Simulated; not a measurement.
# Bare NaCl nanocube (64 atoms): cheaper and dearer calculations compared, part 2 of 3

One fixed geometry of bare NaCl nanocube (64 atoms) is solved on a ladder of settings. A setting counts as converged where the r.m.s. difference of forces stays under 1 % of the r.m.s. force.

Kohn-Sham DFT, PBE, PAW (set soft_2), plane waves.

The cell: 32 Cl and 32 Na. Beside vacuum, support functions can miss their usual error bounds without a warning.

So far. Step 4 (Cutoff 500 eV): Forces differ from the reference by 0.065 meV/Å r.m.s., 0.043 % of their size, well within a tolerance of 1 %; the energy by -0.28 meV/atom. Step 5 (Dispersion D4): Forces differ from the reference by 21 meV/Å r.m.s., 14 % of their size.

## Step 6: Support functions low

The cell is solved in localised support functions.

This step: Kohn-Sham DFT, PBE, PAW (set soft_2), localised support functions (low).

The input, input.yaml:

```yaml
crystal:
  lattice:
    - [18.46, 0.0, 0.0]
    - [0.0, 18.46, 0.0]
    - [0.0, 0.0, 18.46]
  atoms:
    [... the 64 atom lines of step 2 ...]
kpoints:
  mp_grid: { grid: [1, 1, 1] }
hamiltonian:
  xc: pbe
scf:
  occupations: { method: fixed }
  eigensolver: { kind: { support_functions: { accuracy: low } } }
  mixing: { beta: 0.4 }
  max_iter: 150
output:
  forces: true
  populations: true
  dos:
    method: { smearing: { sigma: 0.08 } }
    de: 0.1
    projected: { site_lists: { Cl: [Cl], Na: [Na] } }
  eigenvalues: true
```

Command:

```console
> dft run input.yaml --threads 8 --pin off --max-ram 15872MiB --backend cpu --events-out ev --progress --plain --runs-dir out
```

Numbers of over 12 decimals in the logs are rounded to 6 here.

What it wrote:

```text
Warning: scf.eigensolver.kind.support_functions: disabling space-group detection — the functions' gradient is summed over unrotated k-points, so no spatial operation reduces the k-mesh or symmetrises the density; time reversal is kept, so that k and −k are solved as one point where they differ and the mesh holds both, and exact exchange and, on two spinor components, a DFT+U term hold to it where the run has them: [...]
settings of this run that can trade accuracy for cost: scf.eigensolver.kind.support_functions; scf.eigensolver.kind.support_functions.accuracy: low [...]
[...]
Crystal: 64 atoms, lattice volume = 6290.644 Å³
Basis set: ecut = 420 eV, 122969 PW (Γ), exchange–correlation on 250×250×250 points (8 copies of the dense FFT grid, shifted against one another)
Bands: 308, of which v1, the nominal top of the filled ones, is band 256 counted from 1 (255 counted from 0)
Symmetry: 1 space group operations
k-points: 1
[...]
SCF iter   1: F=—  HF=-82226.903543 eV  |F-HF|=—  |Δ(HF+E_count)|=         —  Δρ=1.55e-2  dr2=3.82e1  ethr=1.00e-1
[...]
SCF iter   9: F=—  HF=-82216.745867 eV  |F-HF|=—  |Δ(HF+E_count)|=   9.33e-4  Δρ=1.81e-5  dr2=2.31e-5  ethr=2.39e-8  κ⁻¹=3.7e-8(r=7)
SCF iter  10: F=-82216.746167 eV  HF=-82216.746167 eV  |F-HF|=2.25e-7  |Δ(HF+E_count)|=   3.00e-4  Δρ=7.47e-6  dr2=1.93e-6  ethr=4.50e-9
SCF 1 converged in 10 iterations: F = -82216.749013 eV  dr2 = 1.93e-6
[...]
output.dos: on the support functions the solved levels are converged up to 6.683 eV from the Fermi level, so that the curves end at 6.187 eV, below the run's highest bands: a larger scf.n_extra_bands or scf.max_iter (beside forces or a stress its default or more) can extend them
SCF converged after 10 iterations
Stability not checked: this state was not tested for a lower state beside it, because the mixer in use, unlike msr1, does not test its closes by its own steps (another_mixer; see scf.mixing.algorithm and scf.lower_state_search)
Free energy (F): -82216.749013 eV
[...]
Internal energy: -82216.749013 eV  (E = F + TS)
E sigma→0 (E₀):  -82216.749013 eV
Fermi energy:    -4.500096 eV
[...]
Σ components = -82216.749013   (vs F -82216.749013, Δ=0.00e0)
--- Forces (eV/Å), atoms counted from 1 ---
  atom   1  Cl     0.22092905     0.22091745     0.22092665
  atom   2  Cl     0.13740189     0.13738093     0.13341662
  atom   3  Na    -0.14769499    -0.14770781    -0.19971672
  atom   4  Na     0.07455184     0.07457064    -0.07456419
[...]
atom  64  Na    -0.07458632    -0.07457774    -0.07456453
  max |Σ_I F_I| component: 2.61e-4 eV/Å
--- Band table (eV) ---
[...]
--- Löwdin populations: 64 sites ---
  site symbol       q [e]
     0     Cl      7.7283
     1     Cl      7.7120
     2     Na      8.2408
[...]
63     Na      8.1980
  spilling = 0.002634 (of n_electrons = 512.000000)
[...]
```

It took 2.3 min on 8 threads of Intel Xeon Platinum 8259CL at 2.50GHz (Skylake/Cascade Lake), shared host; peak memory 6.7 GiB.

The program notes that the band table was not solved further than the SCF left it and it switched symmetry off.

Keys that differ from the reference: support_functions.accuracy = "low", scf.max_iter = 150 and scf.mixing.beta = 0.4.

Forces differ from the reference by 0.30 meV/Å r.m.s., 0.21 % of their size, well within a tolerance of 1 %; the energy by -0.42 meV/atom. It took 2.3 min and 10 cycles; the reference's time can't be set against it, since the two runs asked for unlike analyses.

## Step 7: Cutoff 200 eV

A lower cutoff means fewer plane waves; the question is what that does to the forces. It goes from 420 to 200 eV.

This step: Kohn-Sham DFT, PBE, PAW (set soft_2), plane waves.

input.yaml, the sections that differ from step 6:

```yaml
scf:
  occupations: { method: fixed }
output:
  forces: true
  populations: true
  dos:
    method: { smearing: { sigma: 0.15 } }
    de: 0.1
    projected: { site_lists: { Cl: [Cl], Na: [Na] } }
  eigenvalues: true
basis:
  ecutwfc: "200 eV"
# crystal, kpoints, hamiltonian: as in step 6
```

What it wrote:

```text
Warning: basis.ecutwfc = 200 eV is below the records' recommended 420 eV, and the density's cutoff is lower with it unless basis.ecutrho_ratio is high enough to keep the records' density cutoff: compare with a run at a higher cutoff
[...]
Crystal: 64 atoms, lattice volume = 6290.644 Å³
Basis set: ecut = 200 eV, 40483 PW (Γ), exchange–correlation on 180×180×180 points (8 copies of the dense FFT grid, shifted against one another)
Bands: 320, of which v1, the nominal top of the filled ones, is band 256 counted from 1 (255 counted from 0)
Symmetry: 24 space group operations
[...]
k-points: 1
[...]
SCF iter   1: F=—  HF=-82117.001069 eV  |F-HF|=—  |Δ(HF+E_count)|=         —  Δρ=1.72e-2  dr2=5.23e0  ethr=1.77e-3  ⟨swp⟩=4.0  Hψ=1054  notcnv=0  defer=60
[...]
SCF iter   9: F=-82111.957829 eV  HF=-82111.957829 eV  |F-HF|=6.21e-9  |Δ(HF+E_count)|=   2.05e-7  Δρ=1.15e-6  dr2=8.54e-8  ethr=1.95e-11  ⟨swp⟩=22.0  Hψ=2337  notcnv=0
SCF 1 converged in 9 iterations: F = -82111.957829 eV  dr2 = 8.54e-8
[...]
SCF converged after 9 iterations
Free energy (F): -82111.957829 eV
[...]
Internal energy: -82111.957829 eV  (E = F + TS)
E sigma→0 (E₀):  -82111.957829 eV
Fermi energy:    -4.514277 eV
[...]
--- Forces (eV/Å), atoms counted from 1 ---
  atom   1  Cl     0.21475653     0.21475653     0.21475653
  atom   2  Cl     0.13916051     0.13916051     0.13731676
  atom   3  Na    -0.13308948    -0.13308948    -0.20283124
  atom   4  Na     0.07326706     0.07326706    -0.07326706
  atom   5  Cl     0.13916051     0.13731676     0.13916051
  atom   6  Na    -0.13308948    -0.20283124    -0.13308948
  atom   7  Cl     0.21281570     0.02378320     0.02378320
  atom   8  Cl     0.21281570    -0.02378320    -0.02378320
  atom   9  Na    -0.26458245    -0.09441713     0.09441713
  atom  10  Na    -0.26458245     0.09441713    -0.09441713
  atom  11  Cl     0.13916051    -0.13731676    -0.13916051
  atom  12  Na    -0.13308948     0.20283124     0.13308948
  atom  13  Na     0.07326706    -0.07326706     0.07326706
  atom  14  Cl     0.13916051    -0.13916051    -0.13731676
[...]
atom  63  Cl    -0.13916051    -0.13916051     0.13731676
  atom  64  Na    -0.07326706    -0.07326706    -0.07326706
  max |Σ_I F_I| component: 1.53e-16 eV/Å
--- Band table (eV) ---
[...]
--- Löwdin populations: 64 sites ---
  site symbol       q [e]
     0     Cl      7.7256
     1     Cl      7.7095
     2     Na      8.2311
[...]
63     Na      8.1877
  spilling = 0.003377 (of n_electrons = 512.000000)
```

The job ended after 19 s (8 threads; peak memory 2.2 GiB; 2.1 min of CPU time).

The program notes that the cutoff lies under the one recommended for these potentials.

Forces differ from the reference by 14 meV/Å r.m.s., 9.4 % of their size, far over a tolerance of 1 %; the energy by +1637 meV/atom and the gap by -0.045 eV. The setting is coarser than the default on purpose.

## Step 8: Support functions medium

With localised support functions most steps grow linearly with size, though the diagonalisation grows faster unless the density matrix is cut; this run measures error and cost at this size.

This step: Kohn-Sham DFT, PBE, PAW (set soft_2), localised support functions (medium).

input.yaml, the sections that differ from step 7:

```yaml
scf:
  occupations: { method: fixed }
  eigensolver: { kind: { support_functions: { accuracy: medium } } }
  mixing: { beta: 0.4 }
  max_iter: 150
output:
  forces: true
  populations: true
  dos:
    method: { smearing: { sigma: 0.1 } }
    de: 0.1
    projected: { site_lists: { Cl: [Cl], Na: [Na] } }
  eigenvalues: true
# crystal, kpoints, hamiltonian: as in step 7
# basis: removed
```

What it wrote:

```text
[...]
Crystal: 64 atoms, lattice volume = 6290.644 Å³
Basis set: ecut = 420 eV, 122969 PW (Γ), exchange–correlation on 250×250×250 points (8 copies of the dense FFT grid, shifted against one another)
Bands: 308, of which v1, the nominal top of the filled ones, is band 256 counted from 1 (255 counted from 0)
Symmetry: 1 space group operations
k-points: 1
[...]
SCF iter   1: F=—  HF=-82226.875747 eV  |F-HF|=—  |Δ(HF+E_count)|=         —  Δρ=1.55e-2  dr2=3.81e1  ethr=1.00e-1
[...]
SCF iter  10: F=—  HF=-82216.746231 eV  |F-HF|=—  |Δ(HF+E_count)|=   2.84e-4  Δρ=7.47e-6  dr2=2.07e-6  ethr=4.50e-9  κ⁻¹=1.2e-7(r=7)
SCF iter  11: F=-82216.746650 eV  HF=-82216.746651 eV  |F-HF|=8.23e-7  |Δ(HF+E_count)|=   4.20e-4  Δρ=3.38e-6  dr2=1.05e-6  ethr=4.04e-10
SCF 1 converged in 11 iterations: F = -82216.749012 eV  dr2 = 1.05e-6
[...]
SCF converged after 11 iterations
[...]
Free energy (F): -82216.749012 eV
[...]
Internal energy: -82216.749012 eV  (E = F + TS)
E sigma→0 (E₀):  -82216.749012 eV
Fermi energy:    -4.499994 eV
[...]
Σ components = -82216.749012   (vs F -82216.749012, Δ=0.00e0)
--- Forces (eV/Å), atoms counted from 1 ---
  atom   1  Cl     0.22093542     0.22093253     0.22091279
  atom   2  Cl     0.13733976     0.13732800     0.13346513
  atom   3  Na    -0.14768251    -0.14769262    -0.19974229
  atom   4  Na     0.07463085     0.07464051    -0.07463187
[...]
atom  64  Na    -0.07466146    -0.07465695    -0.07464264
  max |Σ_I F_I| component: 8.49e-5 eV/Å
--- Band table (eV) ---
[...]
--- Löwdin populations: 64 sites ---
  site symbol       q [e]
     0     Cl      7.7283
     1     Cl      7.7120
     2     Na      8.2408
[...]
63     Na      8.1980
  spilling = 0.002634 (of n_electrons = 512.000000)
[...]
```

It took 2.8 min on 8 threads; peak memory 7 GiB; 21 min of CPU time.

Keys that differ from the reference: support_functions.accuracy = "medium", scf.max_iter = 150 and scf.mixing.beta = 0.4.

Forces differ from the reference by 0.30 meV/Å r.m.s., 0.20 % of their size, well within a tolerance of 1 %; the energy by -0.42 meV/atom. It took 2.8 min and 11 cycles; the reference's time can't be set against it, since the two runs asked for unlike analyses.

## Step 9: Spin polarised

Spin is switched on, but no starting moments are typed.

This step: Kohn-Sham DFT, PBE, PAW (set soft_2), plane waves.

input.yaml, the sections that differ from step 8:

```yaml
scf:
  occupations: { method: fixed }
output:
  forces: true
  populations: true
  dos:
    method: { smearing: { sigma: 0.08 } }
    de: 0.1
    projected: { site_lists: { Cl: [Cl], Na: [Na] } }
  eigenvalues: true
magnetization:
  spin_polarized: true
# crystal, kpoints, hamiltonian: as in step 8
```

What it wrote:

```text
[...]
Crystal: 64 atoms, lattice volume = 6290.644 Å³
Basis set: ecut = 420 eV, 122969 PW (Γ), exchange–correlation on 250×250×250 points (8 copies of the dense FFT grid, shifted against one another)
Bands: 320, of which v1, the nominal top of the filled ones, is band 256 counted from 1 (255 counted from 0)
Symmetry: 24 space group operations
[...]
k-points: 1
[...]
SCF iter   1: F=—  HF=-82230.411417 eV  |F-HF|=—  |Δ(HF+E_count)|=         —  Δρ=7.63e-3 (↑7.63e-3 ↓7.63e-3)  dr2=3.87e1  dr2_m=0.00e0  M=0.000 μB ∫|m|=0.000 μB  β_m=0.30  ethr=3.10e-3  ⟨swp⟩=4.0  Hψ=1144  notcnv=0  defer=60
[...]
spin=Collinear: Resta preconditioning applied to the charge; magnetization (m = ρ↑ − ρ↓) channel mixes plain (no charge-response kernel on spin).
SCF iter   2: F=—  HF=-82219.404838 eV  |F-HF|=—  |Δ(HF+E_count)|=    1.10e1  Δρ=3.75e-3 (↑3.75e-3 ↓3.75e-3)  dr2=1.02e1  dr2_m=0.00e0  M=0.000 μB ∫|m|=0.000 μB  β_m=0.45  ethr=3.10e-3  ⟨swp⟩=3.0  Hψ=473  notcnv=0  defer=61
SCF iter   3: F=—  HF=-82216.656005 eV  |F-HF|=—  |Δ(HF+E_count)|=    2.75e0  Δρ=1.63e-3 (↑1.63e-3 ↓1.63e-3)  dr2=6.94e-1  dr2_m=0.00e0  M=0.000 μB ∫|m|=0.000 μB  β_m=0.67  ethr=2.00e-3  ⟨swp⟩=4.0  Hψ=395  notcnv=0  defer=60
[...]
SCF iter   8: F=—  HF=-82216.722135 eV  |F-HF|=—  |Δ(HF+E_count)|=   1.55e-6  Δρ=1.91e-6 (↑1.91e-6 ↓1.91e-6)  dr2=5.37e-7  dr2_m=0.00e0  M=0.000 μB ∫|m|=0.000 μB  β_m=0.83  ethr=3.25e-9  ⟨swp⟩=2.0  Hψ=388  notcnv=0  defer=60
SCF iter   9: F=-82216.722136 eV  HF=-82216.722136 eV  |F-HF|=5.61e-8  |Δ(HF+E_count)|=   1.37e-6  Δρ=4.59e-7 (↑4.59e-7 ↓4.59e-7)  dr2=9.65e-8  dr2_m=0.00e0  M=0.000 μB ∫|m|=0.000 μB  ethr=1.95e-11  ⟨swp⟩=20.0  Hψ=2038  notcnv=0
SCF 1 converged in 9 iterations: F = -82216.722136 eV  dr2 = 9.65e-8
[...]
iteration 9: the least curvature of the free energy that was read at this close is 0.951 (0.951 in the run's own bands): not negative
SCF converged after 9 iterations
Magnetization: 0.0000 μB (256.0000 up, 256.0000 down)
Absolute magnetization: 0.0000 μB (∫|ρ↑−ρ↓|)
[...]
Per-site moments (μB) at R_I (Å): [(0.0, 1.145386), (0.0, 1.111980), (0.0, 1.116110), (0.0, 1.111980), (0.0, 1.111980), (0.0, 1.116110), (0.0, 1.116110), (0.0, 1.116110), [...]
Free energy (F): -82216.722136 eV
[...]
Internal energy: -82216.722136 eV  (E = F + TS)
E sigma→0 (E₀):  -82216.722136 eV
Fermi energy:    -4.499828 eV
[...]
Σ components = -82216.722136   (vs F -82216.722136, Δ=0.00e0)
--- Forces (eV/Å), atoms counted from 1 ---
  atom   1  Cl     0.22102329     0.22102329     0.22102329
  atom   2  Cl     0.13765659     0.13765659     0.13330082
  atom   3  Na    -0.14737928    -0.14737928    -0.20022448
  atom   4  Na     0.07518815     0.07518815    -0.07518815
[...]
atom  64  Na    -0.07518815    -0.07518815    -0.07518815
  max |Σ_I F_I| component: 4.30e-16 eV/Å
--- Band table (eV) ---
[...]
--- Löwdin populations: 64 sites ---
  site symbol       q [e]    m [muB]
     0     Cl      7.7283     0.0000
     1     Cl      7.7119     0.0000
     2     Na      8.2409     0.0000
[...]
63     Na      8.1980     0.0000
  spilling = 0.002634 (of n_electrons = 512.000000)
```

Elapsed: 3.1 min, on 8 threads; peak memory 9.1 GiB.

The program notes that spin was on with no starting moments.

Forces differ from the reference by 0.027 meV/Å r.m.s., 0.018 % of their size. It took 3.1 min and 9 cycles; the reference's time can't be set against it, since the two runs asked for unlike analyses. The run ended on the unpolarised solution; from a start without moments that doesn't show that none is preferred.

Read from the output:

```yaml
free_energy: -82216.7221 eV
free_energy_per_atom: -1284.6363 eV/atom
scf_cycles: 9
r_m_s_force_component: 0.1483 eV/Å
longest_force: 0.3828 eV/Å
fermi_energy: -4.5 eV
spacing_of_highest_filled_and_lowest_empty_level: 4.511 eV
spilling_of_the_projection: 0.002634
```

Length of the force by element and coordination:

```
element  coordination  atoms  mean length of the force (eV/Å)  spread  least   most
     Cl           all     32                            0.225   0.073  0.098  0.383
     Cl             3      4                            0.383       0  0.383  0.383
     Cl             4     12                            0.236       0  0.236  0.236
     Cl             5     12                            0.205       0  0.205  0.205
     Cl             6      4                            0.098       0  0.098  0.098
     Na           all     32                            0.270  0.0566  0.130  0.307
     Na             3      4                            0.130       0  0.130  0.130
     Na             4     12                            0.289       0  0.289  0.289
     Na             5     12                            0.307       0  0.307  0.307
     Na             6      4                            0.239       0  0.239  0.239
```

Löwdin charges by element and coordination (they lack the spilled electrons, 0.021 e an atom on average):

| element | coordination | atoms | mean charge (e) | spread | least | most |
| --- | --- | --- | --- | --- | --- | --- |
| Cl | all | 32 | -0.701 | 0.0169 | -0.728 | -0.671 |
| Cl | 3 | 4 | -0.728 | 0 | -0.728 | -0.728 |
| Cl | 4 | 12 | -0.712 | 0 | -0.712 | -0.712 |
| Cl | 5 | 12 | -0.692 | 0 | -0.692 | -0.692 |
| Cl | 6 | 4 | -0.671 | 0 | -0.671 | -0.671 |
| Na | all | 32 | 0.743 | 0.0313 | 0.692 | 0.802 |
| Na | 3 | 4 | 0.802 | 0 | 0.802 | 0.802 |
| Na | 4 | 12 | 0.759 | 0 | 0.759 | 0.759 |
| Na | 5 | 12 | 0.725 | 0 | 0.725 | 0.725 |
| Na | 6 | 4 | 0.692 | 0 | 0.692 | 0.692 |

States in the cell by windows of 1 eV, zero at the Fermi level; the larger projections on atomic orbitals stand beside the total:

```
from (eV)  to (eV)  total up  total down  Cl p  Na s
      -10       -3       0.0         0.0   0.0   0.0
       -3       -2      12.5        12.5  22.9   1.8
       -2       -1      47.0        47.0  90.2   2.8
       -1        0      35.7        35.7  70.1   0.6
        0        1       0.9         0.9   1.7   0.0
        1        4       0.0         0.0   0.0   0.0
        4        5       3.9         3.9   0.3   6.2
```

The curve was stored every 0.10 eV, coarse against its broadening of 0.08 eV, so these counts are rough.

With fixed occupations the program's Fermi level is the highest filled level; weight inside the gap is the broadening of levels at its edges.

Between -26 and -10 eV lie 256 more states.

The stored curve holds about 448 of the 512 electrons; the rest, give or take the few that broadening carries across the Fermi level, lie in deeper levels below its range.

The levels nearest the highest filled one (over half full), pooled over k-points and spins:

```csv
level less the highest filled one (eV),occupation
0,1
0,1
0,1
0,1
0,1
0,1
4.51,0
4.51,0
4.92,0
4.92,0
4.92,0
4.92,0
```

## Step 10: Functional BLYP

BLYP pairs Becke exchange with LYP correlation, a common choice for molecules and liquids; it tends to underbind solids.

This step: Kohn-Sham DFT, BLYP, PAW (set soft_2), plane waves.

input.yaml, the sections that differ from step 9:

```yaml
hamiltonian:
  xc: blyp
output:
  forces: true
  populations: intrinsic
  dos:
    method: { smearing: { sigma: 0.15 } }
    de: 0.1
    projected: { site_lists: { Cl: [Cl], Na: [Na] } }
  eigenvalues: true
# crystal, kpoints, scf: as in step 9
# magnetization: removed
```

What it wrote:

```text
[...]
Crystal: 64 atoms, lattice volume = 6290.644 Å³
Basis set: ecut = 420 eV, 122969 PW (Γ), exchange–correlation on 250×250×250 points (8 copies of the dense FFT grid, shifted against one another)
Bands: 320, of which v1, the nominal top of the filled ones, is band 256 counted from 1 (255 counted from 0)
Symmetry: 24 space group operations
[...]
k-points: 1
[...]
SCF iter   1: F=—  HF=-82482.129484 eV  |F-HF|=—  |Δ(HF+E_count)|=         —  Δρ=1.72e-3  dr2=1.50e-1  ethr=1.77e-3  ⟨swp⟩=5.0  Hψ=1126  notcnv=0  defer=60
[...]
SCF iter   6: F=—  HF=-82482.114299 eV  |F-HF|=—  |Δ(HF+E_count)|=   4.78e-5  Δρ=3.66e-6  dr2=7.57e-7  ethr=1.41e-9  ⟨swp⟩=2.0  Hψ=388  notcnv=0  defer=60
SCF iter   7: F=-82482.114302 eV  HF=-82482.114302 eV  |F-HF|=5.45e-8  |Δ(HF+E_count)|=   3.45e-6  Δρ=6.40e-7  dr2=2.19e-8  ethr=1.95e-11  ⟨swp⟩=24.0  Hψ=2218  notcnv=0
SCF 1 converged in 7 iterations: F = -82482.114302 eV  dr2 = 2.19e-8
[...]
SCF converged after 7 iterations
Free energy (F): -82482.114302 eV
[...]
Internal energy: -82482.114302 eV  (E = F + TS)
E sigma→0 (E₀):  -82482.114302 eV
Fermi energy:    -4.313052 eV
[...]
Σ components = -82482.114302   (vs F -82482.114302, Δ=0.00e0)
--- Forces (eV/Å), atoms counted from 1 ---
  atom   1  Cl     0.16562841     0.16562841     0.16562841
  atom   2  Cl     0.07957801     0.07957801     0.13725196
  atom   3  Na    -0.17326215    -0.17326215    -0.19899035
  atom   4  Na     0.04820206     0.04820206    -0.04820206
[...]
atom  64  Na    -0.04820206    -0.04820206    -0.04820206
  max |Σ_I F_I| component: 4.16e-17 eV/Å
--- Band table (eV) ---
[...]
--- intrinsic populations: 64 sites ---
  site symbol       q [e]
     0     Cl      7.7758
     1     Cl      7.7538
     2     Na      8.2434
[...]
63     Na      8.2029
  spilling = -0.000000 (of n_electrons = 512.000000)
```

Elapsed: 36 s, on 8 threads; peak memory 5.7 GiB.

Forces differ from the reference by 31 meV/Å r.m.s., 21 % of their size; the gap by -0.083 eV.

(Continued in part 3 of 3.)

[Logs are printed without paths, hosts, clocks, repeated set-up lines and the standing remarks that a program may print on its own settings, such as how far it seeks lower states.]

[Hosts, paths, dates, database ids (printed as entryN), source tags and the programs' standing remarks are cut or masked in the printed files.]
